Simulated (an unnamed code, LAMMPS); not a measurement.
# Glassy 79TiO2-21SiO2 (mol %) (99 atoms): cost and accuracy of settings, part 2 of 4

One fixed geometry of glassy 79TiO2-21SiO2 (mol %) (99 atoms) is solved on a ladder of settings. A setting counts as converged where the r.m.s. difference of forces stays under 1 % of the r.m.s. force.

unnamed code; Kohn-Sham DFT, PBE, PAW (set soft_2), plane waves.

The cell: 26 Ti, 7 Si and 66 O. The quench rate of 50 K/ps is many orders above laboratory rates. The starting topology of bonds comes from the classical model. The Brillouin zone is sampled at Γ only, in a cell whose shortest periodic width is 11 Å.

So far. Step 4 (Accuracy high): Forces differ from the reference by 0.021 meV/Å r.m.s., 0.002 % of their size, well within a tolerance of 1 %.

### Step 5. Cutoff 500 eV

The basis is enlarged, to see how much basis error the reference still holds. It goes from 420 to 500 eV.

input.yaml

```yaml
crystal:
  lattice:
    - [11.37601, 0.0, 0.0]
    - [0.0, 11.37601, 0.0]
    - [0.0, 0.0, 11.37601]
  atoms:
    [... the 99 atom lines of step 3 ...]
kpoints:
  mp_grid: { grid: [1, 1, 1] }
hamiltonian:
  xc: pbe
scf:
  occupations: { method: gaussian, width: 0.025 }
output:
  forces: true
  stress: true
  populations: true
  dos:
    method: { smearing: { sigma: 0.08 } }
    de: 0.1
    projected: { site_lists: { O: [O], Si: [Si], Ti: [Ti] } }
  eigenvalues: true
basis:
  ecutwfc: "500 eV"
```

Command:

```bash
$ dft run input.yaml --threads 4 --pin off --max-ram 8192MiB --backend cpu --events-out ev --progress --plain --runs-dir out
```

Numbers of over 12 decimals in the logs are rounded to 6 here.

What it wrote:

```text
[...]
Crystal: 99 atoms, lattice volume = 1472.210 Å³
Basis set: ecut = 500 eV, 37529 PW (Γ), exchange–correlation on 180×180×180 points (8 copies of the dense FFT grid, shifted against one another)
Bands: 467, of which v1, the nominal top of the filled ones, is band 368 counted from 1 (367 counted from 0)
Symmetry: 1 space group operations
[...]
k-points: 1
[...]
SCF iter   1: F=—  HF=-107008.220586 eV  |F-HF|=—  |Δ(HF+E_count)|=         —  Δρ=4.24e-3  dr2=3.60e-1  ethr=1.77e-3  ⟨swp⟩=6.0  Hψ=1719  notcnv=0  defer=56
[...]
SCF iter  11: F=—  HF=-107008.184542 eV  |F-HF|=—  |Δ(HF+E_count)|=   4.13e-7  Δρ=3.16e-6  dr2=2.00e-7  ethr=1.63e-10  ⟨swp⟩=2.0  Hψ=588  notcnv=0  defer=92
SCF iter  12: F=-107008.184542 eV  HF=-107008.184542 eV  |F-HF|=4.37e-9  |Δ(HF+E_count)|=   1.16e-7  Δρ=2.11e-6  dr2=8.39e-8  ethr=1.36e-11  ⟨swp⟩=10.0  Hψ=2009  notcnv=0
SCF 1 converged in 12 iterations: F = -107008.184542 eV  dr2 = 8.39e-8
[...]
SCF converged after 12 iterations
Free energy (F): -107008.184542 eV
[...]
Internal energy: -107008.184542 eV  (E = F + TS)
E sigma→0 (E₀):  -107008.184542 eV
Fermi energy:    4.858171 eV
[...]
Σ components = -107008.184542   (vs F -107008.184542, Δ=0.00e0)
--- Forces (eV/Å), atoms counted from 1 ---
  atom   1  Ti    -0.10702791    -1.11051176    -0.58338396
  atom   2  Ti     1.62026790    -0.17470042     1.84028809
  atom   3  Ti    -2.24978007     0.97654405     1.83905728
  atom   4  Ti     2.54870141     1.43324939     0.92850757
[...]
atom  99  O      0.38742688    -0.02807343     0.93017548
  max |Σ_I F_I| component: 1.18e-4 eV/Å
--- Stress (GPa, compression-positive) ---
        7.270475      -0.227864       0.148494
       -0.227864       9.687534       0.373672
        0.148494       0.373671       5.795836
  P = ⅓ Tr σ = 7.5846 GPa (75.846 kbar)
--- Band table (eV) ---
[...]
--- Löwdin populations: 99 sites ---
  site symbol       q [e]
     0     Ti     10.6311
     1     Ti     10.6057
     2     Ti     10.6292
[...]
98      O      6.6188
  spilling = 0.005119 (of n_electrons = 736.000000)
```

The job ended after 25 s (4 threads of AMD EPYC 9R14 (Zen 4), shared host; peak memory 2.8 GiB; 91 s of CPU time).

Forces differ from the reference by 0.80 meV/Å r.m.s., 0.077 % of their size, well within a tolerance of 1 %; the energy by -3.8 meV/atom.

### Step 6. Charge +1 (spin polarised)

One electron is taken out with the atoms held, which probes the frontier levels; spin is allowed. Besides, the occupations change to fermi-dirac smearing of 0.025 eV.

input.yaml, the sections that differ from step 5:

```yaml
total_charge: 1
scf:
  occupations: { method: fermi_dirac, width: 0.025 }
  lower_state_search: "off"
output:
  forces: true
  stress: true
  populations: true
  dos:
    method: { smearing: { sigma: 0.15 } }
    de: 0.1
    projected: { site_lists: { O: [O], Si: [Si], Ti: [Ti] } }
  eigenvalues: true
  write_density: true
  write_potential: true
  volumetric_format: npy
magnetization:
  spin_polarized: true
# crystal, kpoints, hamiltonian: as in step 5
# basis: removed
```

What it wrote:

```text
band count auto-derived: 493 (N_el = 735.0; filled up to band 368; 467 by the electrons, moments and atoms)
[...]
Crystal: 99 atoms, lattice volume = 1472.210 Å³
Basis set: ecut = 420 eV, 28671 PW (Γ), exchange–correlation on 160×160×160 points (8 copies of the dense FFT grid, shifted against one another)
Bands: 493, of which v1, the nominal top of the filled ones, is band 368 counted from 1 (367 counted from 0)
Symmetry: 1 space group operations
[...]
k-points: 1
[...]
SCF iter   1: F=—  HF=-107055.670204 eV  |F-HF|=—  |Δ(HF+E_count)|=         —  Δρ=4.41e-2 (↑4.41e-2 ↓4.41e-2)  dr2=2.85e2  dr2_m=0.00e0  M=0.000 μB ∫|m|=0.000 μB  β_m=0.30  ethr=3.10e-3  ⟨swp⟩=6.0  Hψ=1766  notcnv=0  defer=75
[...]
spin=Collinear: Resta preconditioning applied to the charge; magnetization (m = ρ↑ − ρ↓) channel mixes plain (no charge-response kernel on spin).
SCF iter   2: F=—  HF=-107030.003097 eV  |F-HF|=—  |Δ(HF+E_count)|=    2.57e1  Δρ=2.95e-2 (↑2.95e-2 ↓2.95e-2)  dr2=7.28e1  dr2_m=0.00e0  M=0.000 μB ∫|m|=0.000 μB  β_m=0.36  ethr=3.10e-3  ⟨swp⟩=2.0  Hψ=930  notcnv=0  defer=105
SCF iter   3: F=—  HF=-107016.758816 eV  |F-HF|=—  |Δ(HF+E_count)|=    1.32e1  Δρ=1.70e-2 (↑1.70e-2 ↓1.70e-2)  dr2=2.78e1  dr2_m=0.00e0  M=0.000 μB ∫|m|=0.000 μB  β_m=0.52  ethr=3.10e-3  ⟨swp⟩=2.0  Hψ=928  notcnv=0  defer=120
[...]
SCF iter  30: F=-107011.243248 eV  HF=-107011.243248 eV  |F-HF|=5.20e-9  |Δ(HF+E_count)|=  4.22e-10  Δρ=5.30e-7 (↑1.89e-7 ↓5.30e-7)  dr2=7.97e-9  dr2_m=7.67e-10  M=0.877 μB ∫|m|=1.086 μB  β_m=0.37  ethr=3.91e-12  ⟨swp⟩=5.0  Hψ=4133  notcnv=0
SCF iter  31: F=-107011.243248 eV  HF=-107011.243248 eV  |F-HF|=3.64e-10  |Δ(HF+E_count)|=  2.04e-10  Δρ=1.76e-7 (↑9.08e-8 ↓1.76e-7)  dr2=1.08e-9  dr2_m=9.46e-11  M=0.877 μB ∫|m|=1.086 μB  ethr=1.08e-12  ⟨swp⟩=4.5  Hψ=3774  notcnv=0
SCF 1 converged in 31 iterations: F = -107011.243248 eV  dr2 = 1.08e-9
[...]
SCF converged after 31 iterations
Magnetization: 0.8766 μB (367.9383 up, 367.0617 down)
Absolute magnetization: 1.0866 μB (∫|ρ↑−ρ↓|, with the PAW one-centre terms)
[...]
Per-site moments (μB) at R_I (Å): [(-0.00156218, 0.727792), (-0.00152682, 0.727313), (-0.000340722, 0.716653), (-0.00039788, 0.718240), (-0.000837135, [...]
Free energy (F): -107011.243248 eV
[...]
Internal energy: -107011.192478 eV  (E = F + TS)
E sigma→0 (E₀):  -107011.217863 eV
Entropy (-TS):   -0.050770 eV (-0.513 meV/atom)
Fermi energy:    3.351614 eV
[...]
Σ components = -107011.243248   (vs F -107011.243248, Δ=0.00e0)
--- Forces (eV/Å), atoms counted from 1 ---
  atom   1  Ti    -0.01030490    -1.26953519    -0.49845502
  atom   2  Ti     1.52683541    -0.15393713     1.64827509
  atom   3  Ti    -2.17920155     1.05138976     1.95028132
  atom   4  Ti     2.60512325     1.47838985     1.02590932
[...]
atom  99  O      0.37134593    -0.19495062     0.96492384
  max |Σ_I F_I| component: 4.51e-5 eV/Å
--- Stress (GPa, compression-positive) ---
        7.601836      -0.264339       0.090591
       -0.264339      10.033536       0.354022
        0.090590       0.354021       6.143973
  P = ⅓ Tr σ = 7.9264 GPa (79.264 kbar)
--- Band table (eV) ---
[...]
--- Löwdin populations: 99 sites ---
  site symbol       q [e]    m [muB]
     0     Ti     10.6207    -0.0035
     1     Ti     10.5936    -0.0035
     2     Ti     10.6193    -0.0007
[...]
98      O      6.6131     0.0016
  spilling = 0.005040 (of n_electrons = 735.000000)
```

Run time: 75 s. Hardware: 4 threads; peak memory 3.8 GiB.

The program notes that spin was on with no starting moments.

Keys that differ from the reference: magnetization.spin_polarized = true, scf.lower_state_search = "off", scf.occupations.method = "fermi_dirac" and total_charge = 1.

Forces differ from the reference by 112 meV/Å r.m.s., 11 % of their size. It took 75 s and 31 cycles; the reference's time can't be set against it, since the two runs asked for unlike analyses. The charged cell sits on a uniform background, and 5 levels, counted over both spins, are partly filled, with a moment of 0.88 μB; smearing, self-interaction or a start without moments can each leave the charge so.

Read from the output:

- free energy: -107011.2432 eV
- free energy per atom: -1080.9216 eV/atom
- SCF cycles: 31
- pressure: 7.926 GPa
- r.m.s. force component: 1.011 eV/Å
- longest force: 3.956 eV/Å
- Fermi energy: 3.352 eV
- levels partly filled by over 2 per cent: 5
- total moment: 0.8766 μB
- absolute moment: 1.087 μB
- spilling of the projection: 0.00504

Length of the force by element and coordination:

```tsv
element	coordination	atoms	mean length of the force (eV/Å)	spread	least	most
O	all	66	1.44	0.635	0.111	3.01
O	2	60	1.48	0.647	0.111	3.01
O	3	6	1.02	0.231	0.722	1.26
Si	all	7	1.65	0.516	0.780	2.32
Ti	all	26	1.98	0.810	0.59	3.96
Ti	4	20	1.91	0.831	0.59	3.96
Ti	5	6	2.23	0.681	1.25	3.17
```

Löwdin charges by element and coordination (they lack the spilled electrons, 0.037 e an atom on average):

```tsv
element	coordination	atoms	mean charge (e)	spread	least	most
O	all	66	-0.645	0.0627	-0.800	-0.524
O	2	60	-0.643	0.0653	-0.800	-0.524
O	3	6	-0.660	0.018	-0.688	-0.637
Si	all	7	1.72	0.0228	1.69	1.76
Ti	all	26	1.35	0.0317	1.28	1.41
Ti	4	20	1.36	0.034	1.28	1.41
Ti	5	6	1.34	0.0157	1.31	1.35
```

Magnetic moments by element and coordination:

```tsv
element	coordination	atoms	mean moment (μB)	spread	least	most
O	all	66	0.0118	0.0166	3.0e-4	0.0903
O	2	60	0.0103	0.0137	3.0e-4	0.0674
O	3	6	0.0266	0.0301	0.001	0.0903
Si	all	7	-1.0e-4	1.0e-4	-4.0e-4	0
Ti	all	26	-0.002	0.0018	-0.0069	-1.0e-4
Ti	4	20	-0.0017	0.0015	-0.0061	-1.0e-4
Ti	5	6	-0.0028	0.0023	-0.0069	-4.0e-4
```

Density of states as counts of states in windows of 1 eV (from the Fermi level), total and the larger projections:

```tsv
from (eV)	to (eV)	total up	total down	O p	Ti d	O s
-18	-17	7.1	6.9	0.2	0.3	10.7
-17	-16	33.0	32.6	0.3	3.4	53.2
-16	-15	20.2	21.0	0.1	3.2	35.6
-15	-8	0.0	0.0	0.0	0.0	0.0
-8	-7	1.1	1.1	1.4	0.0	0.1
-7	-6	4.5	4.5	5.8	0.7	0.8
-6	-5	2.3	2.3	3.2	0.4	0.2
-5	-4	19.4	19.2	27.7	5.4	0.5
-4	-3	42.0	41.5	58.6	20.6	0.3
-3	-2	48.5	48.5	76.9	15.9	0.7
-2	-1	42.4	42.0	74.0	7.5	0.6
-1	0	37.5	37.7	70.2	3.6	0.3
0	1	0.4	1.2	1.6	0.1	0.0
1	2	0.0	0.0	0.0	0.0	0.0
2	3	1.7	1.7	0.3	2.9	0.0
3	4	27.8	27.8	5.6	46.8	0.9
4	5	34.5	34.5	11.0	52.1	2.1
```

Between -26 and -18 eV lie 11 more states.

The stored curve holds about 526 of the 735 electrons; the rest, give or take the few that broadening carries across the Fermi level, lie in deeper levels below its range.

The levels nearest the highest filled one (over half full), pooled over k-points and spins:

```tsv
level less the highest filled one (eV)	occupation
-0.0739	0.984
-0.0724	0.983
-0.0566	0.969
-0.0563	0.969
-0.0402	0.942
0	0.764
0.0385	0.41
2.88	0
2.88	0
3.06	0
3.07	0
3.17	0
```

Spin density in the bc plane at fractional x = 0.117, with atoms of Ti and Si and O within 0.2 Å of it.

Values in units of 1e-2 e/Å³, 13 rows by 16 columns, each cell a mean:
```
 0.0  0.0  0.0  0.0  0.0  0.2  0.2  0.0  0.0  0.8  0.7  0.0  0.0  0.0  0.0  0.0
 0.3  0.1  0.0  0.0  0.0  0.0  0.0  0.0  0.0  0.2  0.3  0.0  0.0  0.0  0.0  0.0
 0.0  0.0  0.0  0.2  0.1  0.0  0.0  0.0  0.0  0.0  0.0  0.1  0.0  0.0  0.0  0.0
 0.0  0.0  0.0  0.5  0.3  0.0  0.0  0.1  0.1  0.0  0.1  0.7  0.1  0.0  0.0  0.0
 0.0  0.0  0.0  0.0  0.0 -0.1 -0.1  0.0  0.0  0.0  0.0  0.1  0.0  0.0  0.0  0.0
 0.0  0.0  0.0  0.0  0.0  0.0  0.0  0.0  0.0  0.0  0.0  0.0  0.0  0.0  0.0  0.0
 0.0  0.0  0.0  0.0  0.0  0.0  0.0  0.0  0.0  0.1  0.1  0.0  0.1  0.1  0.0  0.0
 0.0  0.0  0.0  0.0  0.0  0.0  0.0  0.0  0.0  0.0  0.0  0.2  5.0  3.2  0.0  0.0
 0.0  0.0  0.1  0.4  0.1  0.0  0.0  0.0  0.0 -0.1  0.0  0.0  2.6  6.7  0.4  0.0
 0.0  0.0  0.0  0.0  0.0  0.0  0.0  0.0  0.0  0.0  0.0  0.0  0.3  0.6  0.1  0.0
 0.0  0.0  0.0  0.0  0.0  0.0  0.0  0.0  0.0  0.0  0.0  0.0  0.0  0.0  0.0  0.0
 0.0  0.0  0.0  0.0  0.0  0.0  0.0  0.0  0.0  0.0  0.0  0.0  0.0  0.0  0.0  0.0
 0.0  0.0  0.0  0.0  0.0  1.0  0.4  0.0  0.0  0.0  0.0  0.0  0.0  0.1  0.0  0.0
```
Columns run along b (11.4 Å), rows up along c (11.4 Å). Atoms in or near the plane, at fractional coordinates: Ti at (0.36, 0.65), Si at (0.99, 0.99), O at (0.03, 0.85), O at (0.24, 0.75), O at (0.36, 0.00), O at (0.81, 0.36), O at (0.71, 0.71), O at (0.20, 0.33).

Valence density in the bc plane at fractional x = 0.117, with atoms of Ti and Si and O within 0.2 Å of it. It is the smooth field of the valence electrons, not physical close to the nuclei.

Values in e/Å³, 13 rows by 16 columns, each cell a mean:
```
0.5 0.3 0.1 0.0 0.2 1.7 1.6 0.3 0.3 1.2 0.7 0.1 0.1 0.3 0.4 0.3
4.3 1.4 0.1 0.1 0.1 0.1 0.1 0.0 0.1 0.4 0.3 0.1 0.0 0.0 0.1 0.9
2.1 0.9 0.4 1.7 1.4 0.1 0.1 0.2 0.2 0.1 0.2 0.5 0.2 0.0 0.0 0.4
0.3 0.3 0.6 3.2 2.8 1.3 0.9 1.2 0.9 0.2 1.2 4.7 1.1 0.1 0.0 0.1
0.4 0.6 0.2 0.2 0.7 6.1 4.2 0.6 0.3 0.1 0.4 1.2 0.4 0.0 0.0 0.1
0.1 0.1 0.0 0.0 0.3 1.2 0.6 0.1 0.1 0.3 0.4 0.1 0.0 0.0 0.0 0.0
0.0 0.0 0.0 0.0 0.3 0.6 0.2 0.0 0.2 1.3 1.1 0.1 0.1 0.1 0.0 0.0
0.0 0.0 0.2 0.5 0.2 0.4 0.2 0.2 0.2 1.1 0.8 0.2 1.3 1.7 0.2 0.0
0.0 0.1 1.8 4.5 0.9 0.7 1.5 2.9 1.0 6.2 3.9 0.3 2.3 2.9 0.3 0.0
0.0 0.1 0.5 1.0 0.3 0.1 0.8 1.6 0.4 1.2 1.3 0.3 0.2 0.2 0.0 0.0
0.0 0.0 0.0 0.0 0.0 0.0 0.0 0.1 0.1 0.5 1.8 0.5 0.1 0.0 0.0 0.0
0.1 0.3 0.2 0.1 0.1 0.2 0.2 0.0 0.0 0.1 0.3 0.3 0.2 0.5 0.3 0.1
0.3 0.6 0.3 0.1 0.4 3.2 2.9 0.4 0.2 0.2 0.2 0.2 0.4 2.2 1.5 0.3
```
Columns run along b (11.4 Å), rows up along c (11.4 Å). Atoms in or near the plane, at fractional coordinates: Ti at (0.36, 0.65), Si at (0.99, 0.99), O at (0.03, 0.85), O at (0.24, 0.75), O at (0.36, 0.00), O at (0.81, 0.36), O at (0.71, 0.71), O at (0.20, 0.33).

### Step 7. R2SCAN+rVV10 (500 eV)

The model changes to r2SCAN+rVV10: the semilocal functional is swapped along with the treatment of dispersion, so the differences belong to both. Besides, the cutoff goes from 420 to 500 eV.

This step: Kohn-Sham DFT, r2SCAN+rVV10, PAW (set soft_2), plane waves (unnamed code).

input.yaml, the sections that differ from step 6:

```yaml
hamiltonian:
  xc: r2scan
  dispersion: rvv10
scf:
  occupations: { method: gaussian, width: 0.025 }
output:
  forces: true
  stress: true
  populations: true
  dos:
    method: { smearing: { sigma: 0.1 } }
    de: 0.1
    projected: { site_lists: { O: [O], Si: [Si], Ti: [Ti] } }
  eigenvalues: true
# crystal, kpoints: as in step 6
# total_charge: removed
# magnetization: removed
```

What it wrote:

```text
[...]
Crystal: 99 atoms, lattice volume = 1472.210 Å³
Basis set: ecut = 500 eV, 37529 PW (Γ), exchange–correlation on 384×384×384 points (64 copies of the dense FFT grid, shifted against one another)
Bands: 467, of which v1, the nominal top of the filled ones, is band 368 counted from 1 (367 counted from 0)
Symmetry: 1 space group operations
[...]
k-points: 1
[...]
rVV10 density: all electrons in the spheres
[...]
SCF iter   1: F=—  HF=-107197.529883 eV  |F-HF|=—  |Δ(HF+E_count)|=         —  Δρ=1.88e-2  dr2=6.42e0  dr2_τ=7.08e0  ethr=1.77e-3  ⟨swp⟩=6.0  Hψ=1731  notcnv=0  defer=56
[...]
SCF iter  12: F=—  HF=-107198.309928 eV  |F-HF|=—  |Δ(HF+E_count)|=   1.30e-7  Δρ=3.23e-6  dr2=1.91e-7  dr2_τ=1.66e-8  ethr=1.04e-10  ⟨swp⟩=2.0  Hψ=593  notcnv=0  defer=92
SCF iter  13: F=-107198.309928 eV  HF=-107198.309928 eV  |F-HF|=3.52e-8  |Δ(HF+E_count)|=   9.32e-8  Δρ=2.11e-6  dr2=6.99e-8  dr2_τ=8.08e-9  ethr=1.36e-11  ⟨swp⟩=11.0  Hψ=2033  notcnv=0
SCF 1 converged in 13 iterations: F = -107198.309928 eV  dr2 = 6.99e-8
[...]
SCF converged after 13 iterations
Free energy (F): -107198.309928 eV
[...]
Internal energy: -107198.309928 eV  (E = F + TS)
E sigma→0 (E₀):  -107198.309928 eV
Fermi energy:    4.639155 eV
[...]
Σ components = -107198.309928   (vs F -107198.309928, Δ=0.00e0)
--- Forces (eV/Å), atoms counted from 1 ---
  atom   1  Ti    -0.06684714    -1.13658665    -0.64764092
  atom   2  Ti     1.68199622    -0.20992279     1.93804443
  atom   3  Ti    -2.34410302     0.94398617     1.92183348
  atom   4  Ti     2.55687199     1.49276900     0.93747862
[...]
atom  99  O      0.33541449    -0.06541949     0.92539203
  max |Σ_I F_I| component: 1.28e-4 eV/Å
--- Stress (GPa, compression-positive) ---
        3.235347      -0.261490       0.223797
       -0.261490       5.578227       0.470231
        0.223795       0.470231       1.636533
  P = ⅓ Tr σ = 3.4834 GPa (34.834 kbar)
--- Band table (eV) ---
[...]
--- Löwdin populations: 99 sites ---
  site symbol       q [e]
     0     Ti     10.5469
     1     Ti     10.5217
     2     Ti     10.5453
[...]
98      O      6.6571
  spilling = 0.005208 (of n_electrons = 736.000000)
```

The job ended after 2.3 min (4 threads; peak memory 5.5 GiB).

Keys that differ from the reference: hamiltonian.dispersion = "rvv10" and hamiltonian.xc = "r2scan".

Forces differ from the reference by 87 meV/Å r.m.s., 8.4 % of their size; the pressure by -4.1 GPa and the gap by +0.35 eV. It took 2.3 min and 13 cycles; the reference's time can't be set against it, since the two runs asked for unlike analyses.

(Part 2 of 4 ends here.)

[Logs are printed without paths, hosts, clocks, repeated set-up lines and the standing remarks that a program may print on its own settings, such as how far it seeks lower states.]

[Hosts, paths, dates, database ids (printed as entryN), source tags and the programs' standing remarks are cut or masked in the printed files.]
